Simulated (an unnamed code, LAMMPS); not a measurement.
# Rapidly quenched Fe77P23 (at. %) (66 atoms): a single point, part 2 of 2

Aim: energy, forces and density of states of rapidly quenched Fe77P23 (at. %) (66 atoms) at a fixed geometry.

unnamed code; Kohn-Sham DFT, PBE, PAW (set soft_2), plane waves.

The cell: 51 Fe and 15 P. The quench rate of 30 K/ps far exceeds what a furnace or splat quench reaches. The starting topology of bonds comes from the classical model.

So far. Step 3 (Plane-wave single point): Neighbours are counted within 3.43 Å (Fe-Fe), 3.12 Å (Fe-P).

### Step 3. Plane-wave single point (continued)

Magnetic moments by element and coordination:

```tsv
element	coordination	atoms	mean moment (μB)	spread	least	most
Fe	all	51	2.21	0.226	1.75	2.70
Fe	10	6	2.31	0.325	1.85	2.70
Fe	11	5	2.24	0.231	1.86	2.58
Fe	12	14	2.10	0.229	1.75	2.53
Fe	13	20	2.21	0.174	1.81	2.48
Fe	14	5	2.32	0.0831	2.24	2.47
Fe	15	1	2.39	0	2.39	2.39
P	all	15	-0.100	0.0166	-0.145	-0.0786
P	4	2	-0.134	0.0108	-0.145	-0.123
P	5	6	-0.0983	0.0108	-0.118	-0.0862
P	6	2	-0.0945	0.0062	-0.101	-0.0883
P	7	4	-0.0942	0.0067	-0.104	-0.0852
P	8	1	-0.0786	0	-0.0786	-0.0786
```

Density of states as counts of states in windows of 1 eV (from the Fermi level), total and the larger projections:

```tsv
from (eV)	to (eV)	total up	total down	Fe d	P p	Fe s	P s
-18	-13	0.0	0.0	0.0	0.0	0.0	0.0
-13	-12	0.8	1.0	0.1	0.0	0.6	1.1
-12	-11	5.1	5.2	0.6	0.3	2.6	6.7
-11	-10	6.9	7.2	1.1	0.6	2.1	10.2
-10	-9	2.1	1.5	0.3	0.2	0.4	2.7
-9	-8	0.0	0.0	0.0	0.0	0.0	0.0
-8	-7	0.5	0.1	0.0	0.1	0.4	0.1
-7	-6	5.9	4.1	1.1	2.7	5.4	0.6
-6	-5	14.7	10.0	6.6	9.7	7.3	0.7
-5	-4	30.0	13.5	24.4	10.9	6.7	0.7
-4	-3	55.4	19.0	56.9	9.7	5.5	0.7
-3	-2	62.0	32.1	78.6	7.8	4.3	0.7
-2	-1	66.3	49.8	103.0	5.9	3.0	0.7
-1	0	46.3	41.2	76.8	5.1	2.4	0.7
0	1	18.8	47.8	54.4	6.5	2.6	0.6
1	2	13.0	63.5	62.7	7.7	2.9	0.7
2	3	9.0	28.9	23.3	7.3	3.9	0.5
3	4	6.7	11.5	5.9	3.6	4.3	0.4
4	5	8.5	8.3	2.9	2.2	4.9	0.4
```

The stored curve holds about 481 of the 891 electrons; the rest, give or take the few that broadening carries across the Fermi level, lie in deeper levels below its range.

The levels nearest the highest filled one (over half full), pooled over k-points and spins:

```tsv
level less the highest filled one (eV)	occupation
-0.0074	0.561
-0.0065	0.557
-0.0044	0.545
-0.0015	0.528
-0.0013	0.528
0	0.52
0.0038	0.499
0.0079	0.475
0.0083	0.473
0.0099	0.464
0.0102	0.462
0.0107	0.46
```

Spin density in the bc plane at fractional x = 0.368, with atoms of Fe and P within 0.2 Å of it.

Ten even steps from '_' (0.0 e/Å³) to '@' (4.0 e/Å³), each cell a mean:
```
______________________________________________________
______________________________________________________
______________________________________________________
____________________________::--..____________________
____________________________==@@==____________________
____________________________--++--____________________
______________________________________________________
______________________________________________________
______________________________________________________
______________________________________________________
__________________________________::::..________....__
________________________________::%%##::______..**++..
______....______________________..++==..______::##**..
______......____________________________________....__
______________________________________________________
______________________________________________________
________________________________________..++==..______
__________..::..________________________::@@@@::______
__________==@@==________________________..----..______
__________--**--______________________________________
____________..________::--..__________________________
..__________________..**%%--________________________..
--____________________--==..______________________::++
::________________________________________________..==
```
Columns run along b (9.6 Å), rows up along c (9.6 Å). Atoms in or near the plane, at fractional coordinates: Fe at (0.66, 0.50), Fe at (0.91, 0.49), Fe at (0.56, 0.80), Fe at (0.80, 0.26), Fe at (0.44, 0.09), Fe at (0.23, 0.20), P at (0.79, 0.87), P at (0.09, 0.67).

Valence density in the bc plane at fractional x = 0.368, with atoms of Fe and P within 0.2 Å of it. It is the smooth field of the valence electrons, not physical close to the nuclei.

Ten steps, logarithmic in the rise over the least value, from '0' (0 e/Å³) to '9' (29 e/Å³), each cell a mean:
```
311221122111111111112211123
001122222100001111122222111
000112211000012321122112100
000001100000136763222112100
000000000000148984222222100
112110000000137873111111000
122221000000013431000000000
210121000000111110000000001
221121000001111100000000001
222221000012211112210001111
111111000124321146641113553
211221100123321269962126885
212354100111111258852126996
112454210011111124421114663
111343110001111111111112221
111111110000011111112442111
111112211000011111125885211
111125652100011111126996211
111148974111111111125774211
111137874112221111112331111
110124542236752111111111111
421111211258973111221101245
731112211147862112221111368
631222221113321111221111267
```
Columns run along b (9.6 Å), rows up along c (9.6 Å). Atoms in or near the plane, at fractional coordinates: Fe at (0.66, 0.50), Fe at (0.91, 0.49), Fe at (0.56, 0.80), Fe at (0.80, 0.26), Fe at (0.44, 0.09), Fe at (0.23, 0.20), P at (0.79, 0.87), P at (0.09, 0.67).

The cell holds a total moment of 111 μB; no search proves this magnetic order the lowest. Within 0.4 eV of the Fermi level the largest share is Fe d (86 % of the projected weight).

### Step 4. Local order

Bonds and neighbours are counted at the geometry of the runs.

Density 6.13 g/cm³, 13.60 Å³ an atom.

g(r), total and by pair (bins of 0.2 Å):

```tsv
r (Å)	total	Fe-Fe	Fe-P	P-P
2.20	0.71	0.21	1.67	0.00
2.40	3.12	3.31	3.26	0.00
2.60	2.71	3.57	1.62	0.00
2.80	1.31	2.06	0.24	0.00
3.00	0.76	1.13	0.05	1.36
3.20	0.37	0.24	0.04	4.01
3.40	0.32	0.17	0.32	1.95
3.60	0.56	0.23	0.75	2.92
3.80	1.15	0.60	2.13	0.86
4.00	0.91	0.95	0.85	0.78
4.20	1.29	1.58	0.88	0.90
4.40	1.14	1.32	0.84	0.98
4.60	1.23	1.17	1.43	0.61
```

Bonds by pair of elements; cutoffs follow the first minimum of g(r), held within bounds set by covalent radii, and pairs that aren't listed don't count as bonded:

```tsv
pair A-B	cutoff (Å)	bonds	mean length (Å)	spread (Å)	shortest (Å)	B about A	A about B
Fe-Fe	3.43	271	2.67	0.249	2.25	10.6	10.6
Fe-P	3.12	86	2.44	0.156	2.21	1.69	5.73
```

How many atoms have how many bonded neighbours:

```tsv
element	mean	4	5	6	7	8	10	11	12	13	14	15
Fe	12.3	0	0	0	0	0	6	5	14	20	5	1
P	5.73	2	6	2	4	1	0	0	0	0	0	0
```

Bond angles (no mean is given where the spread exceeds 20°):

```tsv
angle	count	mean (°)	spread (°)
Fe-P-Fe	214	-	-
```

Bond length by coordination (bonds to H left out):

```tsv
element	coordination	atoms	mean bond length (Å)
Fe	10	6	2.64
Fe	11	5	2.62
Fe	12	14	2.60
Fe	13	20	2.65
Fe	14	5	2.70
Fe	15	1	2.80
P	4	2	2.39
P	5	6	2.44
P	6	2	2.44
P	7	4	2.45
P	8	1	2.42
```

First main peaks of g(r), for some of the pairs, lie near 2.5 Å (Fe-Fe), 2.4 Å (Fe-P) and 3.2 Å (P-P). With the cutoffs above, 39 % of Fe atoms have 13 and 40 % of P atoms have 5 bonded neighbours.

Local excerpt of 15 atoms (numbers count through the whole input) about Fe11, which has 14 bonded neighbours where the commonest count for Fe is 13; x, y, z are measured from there.

```tsv
atom	x	y	z	distance (Å)	bonds	moment (μB)	Fx	Fy	Fz (eV/Å)
Fe11	0.00	0.00	0.00	0.00	14	2.24	0.56	-0.59	-0.57
P66	-1.31	-1.13	-1.46	2.27	5	-0.12	-0.58	0.40	0.28
Fe7	0.43	1.54	1.67	2.31	12	1.91	1.58	0.25	0.35
Fe23	-1.83	1.68	0.71	2.59	13	2.40	-0.64	0.10	0.43
Fe50	2.23	1.28	-0.38	2.60	12	2.53	-0.29	-0.32	0.05
Fe17	0.45	-2.42	-0.88	2.61	10	1.95	-0.63	1.05	-0.63
Fe37	-1.64	-1.83	0.91	2.62	13	2.27	-0.30	-0.31	-0.52
Fe45	1.92	-0.36	1.79	2.65	12	2.17	0.73	0.20	-0.37
Fe36	0.09	2.63	-0.45	2.67	12	2.28	0.89	0.24	-0.99
Fe33	-0.42	-0.41	2.65	2.71	13	1.85	-0.44	0.36	0.02
P55	1.73	-0.47	-2.05	2.73	5	-0.10	-0.15	-0.53	1.43
Fe51	-1.62	1.34	-1.82	2.78	10	2.37	0.34	-0.38	-0.25
Fe20	0.66	-2.24	1.63	2.84	13	2.13	-0.09	-0.27	-0.93
Fe24	2.70	-1.46	-0.19	3.07	12	1.87	-0.09	0.26	-0.41
Fe1	-3.07	-0.03	-0.33	3.09	12	1.99	-0.11	-0.95	-0.50
```

The column of bonds counts only the pairs Fe-Fe within 3.43 Å, Fe-P within 3.12 Å; other neighbours, such as metal atoms beside each other in a compound, aren't counted, and periodic images can show an atom twice.

### Step 5. What came out

* free energy per atom: -3633.8381 eV/atom
* pressure: -5.421 GPa
* r.m.s. force component: 0.5448 eV/Å
* wall time of the 1 DFT run: 3.7 min

What this shows: 120 levels are partly filled, by over 2 % (on the run's k-points): no clear gap opens at this level. Levels of broken or missing bonds inside a gap of the host would look the same. The cell holds a total moment of 111 μB; no search proves this magnetic order the lowest. With the cutoffs above, 39 % of Fe atoms have 13 and 40 % of P atoms have 5 bonded neighbours.

Caveats: In the spin-polarised runs the search for a state of lower energy was switched off. The force components of 0.54 eV/Å r.m.s. hold both thermal displacement and the mismatch between the potential that made the cell and DFT. The run was spin polarised, started with 51 parallel moments, ending at 110.8 μB in the cell; that starting order needn't be the real material's, and it bears on forces, charges and levels. The pressure of -5.4 GPa is that of one thermal frame, in which the classical model's bond lengths enter as well as the volume, without the kinetic term.

Wall times in the study that this comes from, which may hold more runs than are used here (Fe17P5, 66 atoms), on shared hosts:

| program | run | level | k-mesh | cutoff | hardware | wall time |
| --- | --- | --- | --- | --- | --- | --- |
| unnamed code | SCF and DOS | PBE, spin-polarised | 2×2×2 | 420 eV | 8 threads of Intel Xeon 6975P-C (Granite Rapids) | 3.7 min |

[Logs are printed without paths, hosts, clocks, repeated set-up lines and the standing remarks that a program may print on its own settings, such as how far it seeks lower states.]

[Hosts, paths, dates, database ids (printed as entryN), source tags and the programs' standing remarks are cut or masked in the printed files.]
